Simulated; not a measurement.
# What BaCS3 (built on the sites of a database entry of BaCO3) distorts into

Aim: this structure of BaCS3 (built on the sites of a database entry of BaCO3) is to be tested for unstable modes, and one is followed downhill.

Method: DFT PBEsol, scalar-relativistic, plane waves, PAW.

The structure was built from a prototype and need not be the compound's stable phase.

### 1. Starting point

The structure is trigonal, space group R3m (No. 160). Conventional cell: a = 6.478 Å, b = 6.478 Å, c = 9.141 Å, α = 90.00°, β = 90.00°, γ = 120.00°. Nearest to Ba lie 4 C at 3.16 to 3.74 Å and 12 S at 3.24 to 3.63 Å. Nearest to C lie 6 S at 1.71 to 3.60 Å and 4 Ba at 3.16 to 3.74 Å. Nearest to S lie 2 C at 1.71 to 3.60 Å and 4 Ba at 3.24 to 3.63 Å. Farther neighbours and most contacts between anions are not listed.

### 2. Phonons on a q mesh

The cell comes from relaxations at this level that are not shown. Stability and thermal properties need the whole zone. Linear response on a 2×2×2 q mesh gives force constants as far as a supercell of that size would, and the tensors from the zone-centre run are typed in so that the long-range dipole term is interpolated apart.

File input.yaml:

```yaml
crystal:
  lattice:
    - [3.2391003176, 1.8700954403, 3.0470884048]
    - [-3.2391003176, 1.8700954403, 3.0470884048]
    - [0.0, -3.7401908806, 3.0470884048]
  atoms:
    - { symbol: Ba, position: [0.1057154144, 0.1057154144, 0.1057154144] }
    - { symbol: C, position: [0.4513926755, 0.4513926755, 0.4513926755] }
    - { symbol: S, position: [0.1386536028, 0.5961196436, 0.5961196436] }
    - { symbol: S, position: [0.5961196436, 0.1386536028, 0.5961196436] }
    - { symbol: S, position: [0.5961196436, 0.5961196436, 0.1386536028] }
kpoints:
  mp_grid: { grid: [6, 6, 6] }
hamiltonian:
  xc: pbesol
scf:
  occupations: { method: fixed }
output:
  eigenvalues: true
phonons:
  method: dfpt
  qmesh: [2, 2, 2]
  temperatures: { t_max: 1000, t_step: 50 }
  qpath:
    path:
      - [[0.0, 0.0, 0.0], [0.5, 0.5, 0.5], [0.58222208, 0.41777792, 0.5]]
      - [[0.5, -0.41777792, 0.41777792], [0.5, 0.0, 0.0], [0.0, 0.0, 0.0], [0.45888896, -0.45888896, 0.0]]
      - [[0.54111104, 0.0, 0.45888896], [0.5, 0.0, 0.5], [0.0, 0.0, 0.0]]
    npoints: 10
  non_analytic_term:
    high_frequency_dielectric_tensor: [[7.0137, 0.0, 0.0], [0.0, 7.0137, 0.0], [0.0, 0.0, 4.5434]]
    born_effective_charges:
      - { species: Ba, tensor: [[3.0521, 0.0, 0.0], [0.0, 3.0521, 0.0], [0.0, 0.0, 2.6794]] }
      - { species: C, tensor: [[2.8407, 0.0, 0.0], [0.0, 2.8407, 0.0], [0.0, 0.0, -0.963]] }
      - { species: S, tensor: [[-2.3214, -0.6186, 0.1614], [-0.6186, -1.6071, 0.0932], [0.2456, 0.1418, -0.5721]] }
      - { species: S, tensor: [[-2.3214, 0.6186, -0.1614], [0.6186, -1.6071, 0.0932], [-0.2456, 0.1418, -0.5721]] }
      - { species: S, tensor: [[-1.25, 0.0, 0.0], [0.0, -2.6786, -0.1863], [0.0, -0.2836, -0.5721]] }
    source: "zone-centre run at this cell"
```

Started as:

```sh
dft run input.yaml --threads 8 --pin off --max-ram 14336MiB --backend cpu --events-out ev --progress --plain --runs-dir out
```

Numbers of over 12 decimals in the logs are rounded to 6 here.

What it wrote:

```text
Warning: phonons: the dynamical matrix that this run interpolates holds no multipole term above the dipole-dipole one, and a site of this crystal is no centre of inversion, so its interpolated transverse optical and acoustic branches and sound speeds can stay off near Gamma, and the density of states and the thermodynamics with them. What a run solves at a wave vector of phonons.qpoints, Gamma apart, where the deck admits one, is free of this, and under fd what a larger phonons.supercell samples
Engine: dft, aarch64-unknown-linux-gnu
Pseudopotentials: kind: paw
Pseudopotential: Ba, paw, valence charge 10, recommended cutoff 420 eV (normal), Ba.paw
Pseudopotential: C, paw, valence charge 4, recommended cutoff 420 eV (normal), C.paw
Pseudopotential: S, paw, valence charge 6, recommended cutoff 420 eV (normal), S.paw
Functional definition: PBEsol
  exchange = pbesol_x
  correlation = pbesol_c
Crystal: 5 atoms, lattice volume = 110.745 Å³
Basis set: ecut = 420 eV, 2165 PW (Γ), exchange–correlation on 72×72×72 points (8 copies of the dense FFT grid, shifted against one another)
Bands: 21, of which v1, the nominal top of the filled ones, is band 16 counted from 1 (15 counted from 0)
Symmetry: 6 space group operations
k-points: 32 of 216 (time reversal used)
Non-local potential: Ba, projectors of the file, l = 0: 3, l = 1: 2, l = 2: 2, l = 3: 2
Non-local potential: C, projectors of the file, l = 0: 2, l = 1: 2, l = 2: 1
Non-local potential: S, projectors of the file, l = 0: 2, l = 1: 2, l = 2: 2
PAW form: soft (Blöchl's): semilocal exchange-correlation on the pseudo side does not see the compensation charge
PAW frozen core: Ba, regenerated for the run's functional, and the local potential with it (the file was generated under x = pbe(κ = 0.804, μ = 0.219515), c = pbe(β = 0.066725))
PAW frozen core: C, regenerated for the run's functional, and the local potential with it (the file was generated under x = pbe(κ = 0.804, μ = 0.219515), c = pbe(β = 0.066725))
PAW frozen core: S, regenerated for the run's functional, and the local potential with it (the file was generated under x = pbe(κ = 0.804, μ = 0.219515), c = pbe(β = 0.066725))
PAW one-centre angular grid: Ba, 194 points (default); XC on 64 Gauss nodes
PAW one-centre angular grid: C, 110 points (default); XC on 64 Gauss nodes
PAW one-centre angular grid: S, 110 points (default); XC on 64 Gauss nodes
Initial density: superposition of atomic densities (neutral atoms: chi_scale 0, normalization atom), corrected by the library's trained network
Initial wavefunctions: pseudopotential atomic-orbital guess
Functional: x = pbesol(κ = 0.804, μ = 0.123457), c = pbesol(β = 0.046)
SCF iter   1: F=—  HF=-8767.755930 eV  |F-HF|=—  |Δ(HF+E_count)|=         —  Δρ=5.03e-3  dr2=3.91e-2  ethr=1.77e-3  ⟨swp⟩=4.8  Hψ=3172  notcnv=0  defer=88
preconditioner: auto → Resta (q_TF=auto, 2.218 Å⁻¹)  ε∞=4.1  [insulator: Δε(μ)=0.709 eV  Ē_g=11.006 eV  n_scr=20 (ndim 8)  ℏωp=19.3 eV  f_vac=0.000  ε∞_Penn≈4.1]
SCF iter   2: F=—  HF=-8767.745693 eV  |F-HF|=—  |Δ(HF+E_count)|=   1.02e-2  Δρ=2.19e-3  dr2=8.23e-3  ethr=1.22e-4  ⟨swp⟩=2.5  Hψ=1260  notcnv=0  defer=95
SCF iter   3: F=—  HF=-8767.744741 eV  |F-HF|=—  |Δ(HF+E_count)|=   9.52e-4  Δρ=8.98e-4  dr2=1.16e-3  ethr=2.57e-5  ⟨swp⟩=2.6  Hψ=1012  notcnv=0  defer=95
SCF iter   4: F=—  HF=-8767.744731 eV  |F-HF|=—  |Δ(HF+E_count)|=   9.92e-6  Δρ=2.82e-4  dr2=6.43e-5  ethr=3.61e-6  ⟨swp⟩=2.3  Hψ=1173  notcnv=0  defer=95
SCF iter   5: F=—  HF=-8767.744771 eV  |F-HF|=—  |Δ(HF+E_count)|=   3.96e-5  Δρ=6.18e-5  dr2=8.33e-6  ethr=2.01e-7  ⟨swp⟩=2.7  Hψ=1222  notcnv=0  defer=95
SCF iter   6: F=—  HF=-8767.744771 eV  |F-HF|=—  |Δ(HF+E_count)|=   1.44e-7  Δρ=1.24e-5  dr2=1.90e-7  ethr=2.60e-8  ⟨swp⟩=2.0  Hψ=920  notcnv=0  defer=37
SCF iter   7: F=—  HF=-8767.744773 eV  |F-HF|=—  |Δ(HF+E_count)|=   2.13e-6  Δρ=2.85e-6  dr2=1.17e-8  ethr=5.93e-10  ⟨swp⟩=2.0  Hψ=1061  notcnv=0  defer=34
SCF iter   8: F=—  HF=-8767.744773 eV  |F-HF|=—  |Δ(HF+E_count)|=   1.86e-9  Δρ=5.14e-7  dr2=3.43e-10  ethr=3.66e-11  ⟨swp⟩=2.1  Hψ=1037  notcnv=0  defer=34
SCF iter   9: F=—  HF=-8767.744773 eV  |F-HF|=—  |Δ(HF+E_count)|=  3.04e-10  Δρ=1.03e-7  dr2=1.38e-11  ethr=1.07e-12  ⟨swp⟩=2.4  Hψ=1154  notcnv=0  defer=34
SCF iter  10: F=-8767.744773 eV  HF=-8767.744773 eV  |F-HF|=5.46e-12  |Δ(HF+E_count)|=  1.27e-11  Δρ=1.64e-8  dr2=4.43e-13  ethr=1.00e-12  ⟨swp⟩=11.6  Hψ=4950  notcnv=0
SCF 1 converged in 10 iterations: F = -8767.744773 eV  dr2 = 4.43e-13
  greatest PAW one-centre occupation: 0.954 electrons in one spin orbital (limit 2), on the Ba atom at site 0 (counted from 0), in its partial waves of l = 0
NSCF: frozen V_eff on 32 k-points
NSCF: frozen V_eff on 112 k-points
DFPT response loops at q = (0, 0, 0) (fractional): preconditioner auto → Resta (q_TF=auto, 2.218 Å⁻¹)  ε∞=9.3 (no band partly filled); β = 1.00, the filter's whole step (`scf.mixing.beta` (0.50) is not read by the response loops at its default; to damp them type it under 1.00, their step now; it binds the ground state too); Broyden in place of MSR1
NSCF: frozen V_eff on 224 k-points
DFPT response loops at q = (0, 0, -0.5) (fractional): mixed as the last ones told, above
NSCF: frozen V_eff on 224 k-points
DFPT response loops at q = (0, -0.5, -0.5) (fractional): mixed as the last ones told, above
NSCF: frozen V_eff on 224 k-points
DFPT response loops at q = (-0.5, -0.5, -0.5) (fractional): mixed as the last ones told, above
SCF converged after 10 iterations
Free energy (F): -8767.744773 eV
Harris-Foulkes:  -8767.744773 eV  (|F-HF|=5.46e-12)
Internal energy: -8767.744773 eV  (E = F + TS)
E sigma→0 (E₀):  -8767.744773 eV
Fermi energy:    6.738064 eV
--- Per-component energies (eV) ---
  E_band       = -61.735709
  E_kinetic    = 577.976262
  E_local      = -795.970502  (includes V_loc(G=0)·N_el)
  E_nonlocal   = 171.375471
  E_hartree    = 250.027559
  E_xc         = -502.968505
  E_vxc        = -457.004404  (∫ρ·V_xc dr)
  E_paw        = -6987.925586  (= ΣΔE_a)
  E_vpaw       = -58.167665  (= ΣTr[D̂ρ^β])
  E_aug_tail   = 0.000009  (compensation charges beyond the density's cutoff)
  E_ewald      = -1480.617862
  E_core_change = 0.358382  (= ΣΔE_core)
  E_smearing   = -0.000000  (= −TS)
  E_closure    = 0.000000  (closes the sum)
  Σ components = -8767.744773   (vs F -8767.744773, Δ=0.00e0)
--- Band table (eV; the first three rows and the last of 32) ---
  k-point 0: bands = [... 12 lower, 4.3965, 5.7166, 5.7166, 5.9799, 8.1980, 9.1461, 9.1461, 9.2093, ... 1 higher]
  k-point 1: bands = [... 12 lower, 4.4656, 5.4588, 5.5089, 5.8011, 8.2092, 9.3047, 9.5209, 9.5866, ... 1 higher]
  k-point 2: bands = [... 12 lower, 4.3327, 5.2011, 5.2073, 5.4512, 8.3919, 9.7316, 10.3059, 10.5838, ... 1 higher]
  k-point 31: bands = [... 12 lower, 4.8288, 6.2056, 6.2056, 6.7381, 7.4291, 9.3914, 10.9079, 10.9079, ... 1 higher]
--- Phonons (Γ-DFPT): 6 representative perturbations + reference (Σ response iterations 18) ---
  ASR residual: 1.946e-5 → 0.000e0 eV/Å²; symmetrization residual: 1.301e-6 eV/Å²
  ASR residual per site (eV/Å²): 4.04e-6 3.29e-6 1.89e-5 1.89e-5 1.95e-5
  Γ frequencies (cm⁻¹): 0.00 0.00 0.00 54.47 107.61 107.61 123.20 123.20 129.47 300.90 300.90 489.26 524.55 906.23 906.23
--- Phonons (arbitrary-q DFPT): 4 irreducible q on the 2×2×2 mesh ---
  q = [0.0000, 0.0000, 0.0000] (star 1, of the zone-centre solve; hermiticity 8.57e-8, symmetrization 6.47e-10): -0.00 -0.00 -0.00 54.47 107.61 107.61 123.20 123.20 129.47 300.90 300.90 489.26 524.55 906.23 906.23
  q = [0.0000, 0.0000, -0.5000] (star 3, 12 solved perturbations in 948 linear systems a pass and spin channel, the states on 112 of 216 k-point pairs; hermiticity 6.76e-8, symmetrization 2.37e-14): 41.12 41.41 77.31 91.62 105.10 111.83 128.26 141.08 156.56 295.25 311.81 486.15 518.52 891.90 934.21
  q = [0.0000, -0.5000, -0.5000] (star 3, 9 solved perturbations in 876 linear systems a pass and spin channel, the states on 112 of 216 k-point pairs; hermiticity 5.25e-8, symmetrization 2.33e-12): 35.17 47.30 67.27 83.11 111.84 112.84 117.08 151.37 152.48 291.39 316.40 489.39 517.42 921.54 923.24
  q = [-0.5000, -0.5000, -0.5000] (star 1, 6 solved perturbations in 380 linear systems a pass and spin channel, the states on 112 of 216 k-point pairs; hermiticity 4.84e-8, symmetrization 5.61e-9): -54.93 -54.93 49.01 80.04 80.04 110.19 129.42 129.42 151.96 301.28 301.28 498.43 522.62 942.65 942.65
  sum rule: each row above includes the acoustic sum rule's correction from the zone centre's row sums; it moved no ω² by more than (0.42 cm⁻¹)²
  mesh force constants: q→R imaginary residual 0.00e0; ASR residual 1.946e-5 → 0.000e0 eV/Å²; symmetrization residual 4.263e-14 eV/Å²
  interpolated dispersion: 74 rows × 15 modes
  density of states and harmonic sums: on the 14×14×14 q-mesh, interpolated from the force constants of a 2×2×2 supercell (with the dipole–dipole term of supplied tensors)
  largest difference from the sums on the solved wave vectors: F 1.20e-1 eV, S 1.57e-4 and C_V 3.74e-5 eV/K
  zero-point energy: 0.267076 eV/cell   skipped modes (ω ≤ 0): 70, of them read as no rigid motion or as one in doubt: 67 (1.895e-1 modes/cell left out, lowest -54.93 cm⁻¹)   left out of the sums: 1.27e-2 of the cell's modes: C_V's classical limit lies that fraction below 3 k_B per atom; for a crystal, a wire or a layer, F and S can be off by more, and a phonons.interpolated_qmesh denser along its periods is the remedy for the sampling
```

Run time: 2.3 min. Hardware: 8 threads of Arm Neoverse N1, shared host; peak memory 1.1 GiB.

Reading the cycles: dr2 is the Hartree energy of the density residual (eV), the measure of convergence; HF is the Harris–Foulkes estimate of the energy, which meets the free energy F at convergence.

This step gave:

| Property | Result |
| --- | --- |
| gap on the k-mesh | 0.6910 eV |
| volume per atom | 22.15 Å³ |
| sum-rule residual before enforcement | 1.95e-5 eV/Å² |
| lowest frequency on the path | -54.93 cm⁻¹ |
| point group | 3m |
| highest frequency on the path or at a solved wavevector | 942.6 cm⁻¹ |
| highest optical mode at the zone centre (no LO-TO term) | 906.2 cm⁻¹ |
| lowest optical zone-centre mode | 54.47 cm⁻¹ |
| lowest mode on the q mesh (acoustic modes at Γ apart) | -54.93 cm⁻¹ |

Frequencies (cm⁻¹) solved at each irreducible wavevector; negative means imaginary. Frequencies by wavevector, by row:

```csv
q in reciprocal lattice units,star,mode 1,mode 2,mode 3,mode 4,mode 13,mode 14,mode 15
0 0 0,1,0,0,0,54.5,524.5,906.2,906.2
0 0 -0.5,3,41.1,41.4,77.3,91.6,518.5,891.9,934.2
0 -0.5 -0.5,3,35.2,47.3,67.3,83.1,517.4,921.5,923.2
-0.5 -0.5 -0.5,1,-54.9,-54.9,49,80,522.6,942.6,942.6
```

Interpolated from a 2×2×2 q mesh, with the LO-TO term (at Γ the limit along the path; where Γ stands inside the path, tables give the limit on arrival). Phonon branches along the path, in cm⁻¹:

```csv
point,branch 1,branch 2,branch 3,branch 4,branch 12,branch 13,branch 14,branch 15
Γ,0,0,0,108,492,528,906,906
halfway,29,29,58,94,494,526,923,923
T,-55,-55,49,80,498,523,943,943
halfway,-54,-51,49,80,498,522,942,942
H2,-51,-40,49,80,497,522,939,940
jump to H0,-51,-40,49,80,497,522,939,940
halfway,42,53,71,84,488,517,915,925
L,41,41,77,92,486,518,892,934
halfway,27,32,66,72,488,522,899,934
Γ,0,0,0,64,490,525,906,934
halfway,21,54,68,77,486,519,901,930
S0,36,48,69,83,489,517,920,924
jump to S2,36,48,69,83,489,517,920,924
halfway,36,48,68,83,489,517,921,923
F,35,47,67,83,489,517,922,923
halfway,43,43,67,89,490,522,914,921
Γ,0,0,0,77,490,526,906,924
```

Symmetry leaves 4 wavevectors to solve. The lowest mode among them, the acoustic zeros apart, lies at q = (-0.5, -0.5, -0.5) and is imaginary, 54.9i cm⁻¹, so the energy falls along it.

### 3. The mode frozen in, largest atomic shift 0 Å

The mode followed lies at q = (-0.5, -0.5, -0.5) with frequency 54.9i cm⁻¹ and is 2-fold degenerate, the softest among the wavevectors solved. At small amplitude the distorted cell has space group no. 8 by a symmetry search on the positions. The undistorted cell that holds it gives the zero of energy on the same k mesh.

System of this step: BaCS3 (built on the sites of a database entry of BaCO3). It takes space group R3m (No. 160, trigonal). The conventional cell has a = 6.478 Å, b = 6.478 Å, c = 9.141 Å, α = 90.00°, β = 90.00°, γ = 120.00°. Ba has 4 C at 3.16 to 3.74 Å and 12 S at 3.24 to 3.63 Å nearest. C has 6 S at 1.71 to 3.60 Å and 4 Ba at 3.16 to 3.74 Å nearest. Nearest to S lie 2 C at 1.71 to 3.60 Å and 4 Ba at 3.24 to 3.63 Å. Farther neighbours and most contacts between anions are not listed.

File input.yaml:

```yaml
crystal:
  lattice:
    - [6.4782006351, 0.0, 0.0]
    - [3.2391003176, 5.6102863208, 0.0]
    - [0.0, 3.7401908806, 6.0941768097]
  atoms:
    - { symbol: Ba, position: [0.0528577072, 0.8942845856, 0.1585731216] }
    - { symbol: Ba, position: [0.5528577072, 0.8942845856, 0.6585731216] }
    - { symbol: C, position: [0.2256963377, 0.5486073245, 0.6770890132] }
    - { symbol: C, position: [0.7256963377, 0.5486073245, 0.1770890132] }
    - { symbol: S, position: [0.0693268014, 0.4038803564, 0.665446445] }
    - { symbol: S, position: [0.5693268014, 0.4038803564, 0.165446445] }
    - { symbol: S, position: [0.5267928422, 0.4038803564, 0.665446445] }
    - { symbol: S, position: [0.0267928422, 0.4038803564, 0.165446445] }
    - { symbol: S, position: [0.0693268014, 0.8613463972, 0.665446445] }
    - { symbol: S, position: [0.5693268014, 0.8613463972, 0.165446445] }
kpoints:
  mp_grid: { grid: [6, 6, 6] }
hamiltonian:
  xc: pbesol
scf:
  occupations: { method: gaussian, width: 0.02 }
output:
  forces: true
  stress: true
  eigenvalues: true
```

What it wrote:

```text
[...]
Crystal: 10 atoms, lattice volume = 221.490 Å³
Basis set: ecut = 420 eV, 4323 PW (Γ), exchange–correlation on 90×90×96 points (8 copies of the dense FFT grid, shifted against one another)
Bands: 42, of which v1, the nominal top of the filled ones, is band 32 counted from 1 (31 counted from 0)
Symmetry: 12 space group operations
[...]
k-point 0: bands = [... 28 lower, 5.9798, 6.2054, 6.2054, 6.7379, 7.4291, 8.1979, 9.1461, 9.1461, ... 4 higher]
  k-point 1: bands = [... 28 lower, 5.9978, 5.9978, 6.0242, 6.6793, 7.5332, 7.9728, 9.2388, 9.3085, ... 4 higher]
  k-point 2: bands = [... 28 lower, 5.5905, 5.5905, 6.1494, 6.5259, 7.6503, 7.6807, 9.2910, 9.3903, ... 4 higher]
  k-point 31: bands = [... 28 lower, 5.1671, 5.1671, 5.7194, 5.7194, 8.3911, 8.3911, 10.8554, 10.8554, ... 4 higher]
[key lines of the parts left out:]
SCF converged after 7 iterations
Free energy (F): -17535.489845 eV
Fermi energy:    7.083520 eV
P = ⅓ Tr σ = -0.0020 GPa (-0.020 kbar)
```

Wall time 6.2 s (8 threads); peak memory 0.85 GiB.

This step gave:

| Quantity | Value |
| --- | --- |
| pressure | -0.001967 GPa |
| gap on the k-mesh | 0.6912 eV |
| energy from the undistorted cell | 0 meV/atom |

At this level the gap is 0.69 eV on the k-mesh of the self-consistent run, which can miss the band edges.

### 4. The mode frozen in, largest atomic shift 0.32 Å

The atoms are moved along the unstable eigenvector, the largest shift by 0.32 Å, with the cell fixed.

File input.yaml:

```yaml
crystal:
  lattice:
    - [6.4782006351, 0.0, 0.0]
    - [3.2391003176, 5.6102863208, 0.0]
    - [0.0, 3.7401908806, 6.0941768097]
  atoms:
    - { symbol: Ba, position: [0.0638740572, 0.9053009357, 0.1585731216] }
    - { symbol: Ba, position: [0.5418413571, 0.8832682356, 0.6585731216] }
    - { symbol: C, position: [0.2089216819, 0.5318326687, 0.6770890132] }
    - { symbol: C, position: [0.7424709936, 0.5653819804, 0.1770890132] }
    - { symbol: S, position: [0.0659945158, 0.3587529227, 0.7072415931] }
    - { symbol: S, position: [0.5726590869, 0.4490077901, 0.1236512969] }
    - { symbol: S, position: [0.5025629826, 0.4035216497, 0.6445488709] }
    - { symbol: S, position: [0.0510227018, 0.4042390631, 0.186344019] }
    - { symbol: S, position: [0.0480705206, 0.8580141117, 0.6445488709] }
    - { symbol: S, position: [0.5905830822, 0.8646786828, 0.186344019] }
kpoints:
  mp_grid: { grid: [6, 6, 6] }
hamiltonian:
  xc: pbesol
scf:
  occupations: { method: gaussian, width: 0.02 }
output:
  forces: true
  stress: true
  eigenvalues: true
```

What it wrote:

```text
[...]
Crystal: 10 atoms, lattice volume = 221.490 Å³
Basis set: ecut = 420 eV, 4323 PW (Γ), exchange–correlation on 90×90×96 points (8 copies of the dense FFT grid, shifted against one another)
Bands: 42, of which v1, the nominal top of the filled ones, is band 32 counted from 1 (31 counted from 0)
Symmetry: 2 space group operations
[...]
k-points: 68 of 216 (time reversal used)
[...]
k-point 0: bands = [... 28 lower, 5.8785, 5.9001, 6.0810, 6.5223, 7.5182, 8.2594, 9.0910, 9.3209, ... 5 higher]
  k-point 1: bands = [... 28 lower, 5.7712, 5.8270, 6.0506, 6.4871, 7.6071, 8.0530, 9.1524, 9.2719, ... 5 higher]
  k-point 2: bands = [... 28 lower, 5.5119, 5.5999, 6.1142, 6.3914, 7.7184, 7.7796, 9.2293, 9.3113, ... 5 higher]
  k-point 67: bands = [... 28 lower, 5.1717, 5.1947, 5.4640, 6.1894, 7.7360, 8.3353, 9.8948, 10.0328, ... 5 higher]
[key lines of the parts left out:]
SCF converged after 8 iterations
Free energy (F): -17535.533546 eV
Fermi energy:    7.020266 eV
P = ⅓ Tr σ = -0.3175 GPa (-3.175 kbar)
```

The job ended after 14 s (8 threads; peak memory 0.97 GiB; 1.8 min of CPU time).

Numbers from this step:

* pressure: -0.3175 GPa
* gap on the k-mesh: 0.9959 eV
* energy from the undistorted cell: -4.37 meV/atom

The energy, extrapolated to zero smearing, is -4.37 meV/atom against the undistorted cell.

The run ends at a pressure of -0.32 GPa, with forces up to 0.42 eV/Å.

### 5. Energy along the mode, all amplitudes (two of the runs are shown above)

An imaginary frequency means negative curvature, so the energy should fall and then rise again as anharmonic terms take over.

This step gave:

* depth at the lowest point sampled: 4.37 meV/atom
* largest atomic shift at that point: 0.32 Å

The energy from the parent by largest atomic shift:

```csv
largest atomic shift (Å),energy from the parent (meV/atom)
0.000,0
0.040,-0.152
0.080,-0.59
0.140,-1.67
0.220,-3.40
0.320,-4.37
0.450,1.28
0.600,28.9
```

Displacement at unit largest shift by atom:

```csv
atom,x (Å),y (Å),z (Å),size
Ba1,0.34,0.19,0.00,0.39
Ba2,-0.34,-0.19,0.00,0.39
C3,-0.51,-0.29,0.00,0.59
C4,0.51,0.29,0.00,0.59
S5,-0.52,-0.30,0.80,1.00
S6,0.52,0.30,-0.80,1.00
S7,-0.49,-0.25,-0.40,0.68
S8,0.49,0.25,0.40,0.68
S9,-0.46,-0.30,-0.40,0.68
S10,0.46,0.30,0.40,0.68
```

The lowest of the steps tried is at 0.32 Å, 4.37 meV/atom below the parent; the bottom of the well need not coincide with a step.

(Continued in part 2 of 2.)

[Logs are printed without paths, hosts, clocks, repeated set-up lines and the standing remarks that a program may print on its own settings, such as how far it seeks lower states.]

[Hosts, paths, dates, database ids (printed as entryN), source tags and the programs' standing remarks are cut or masked in the printed files.]
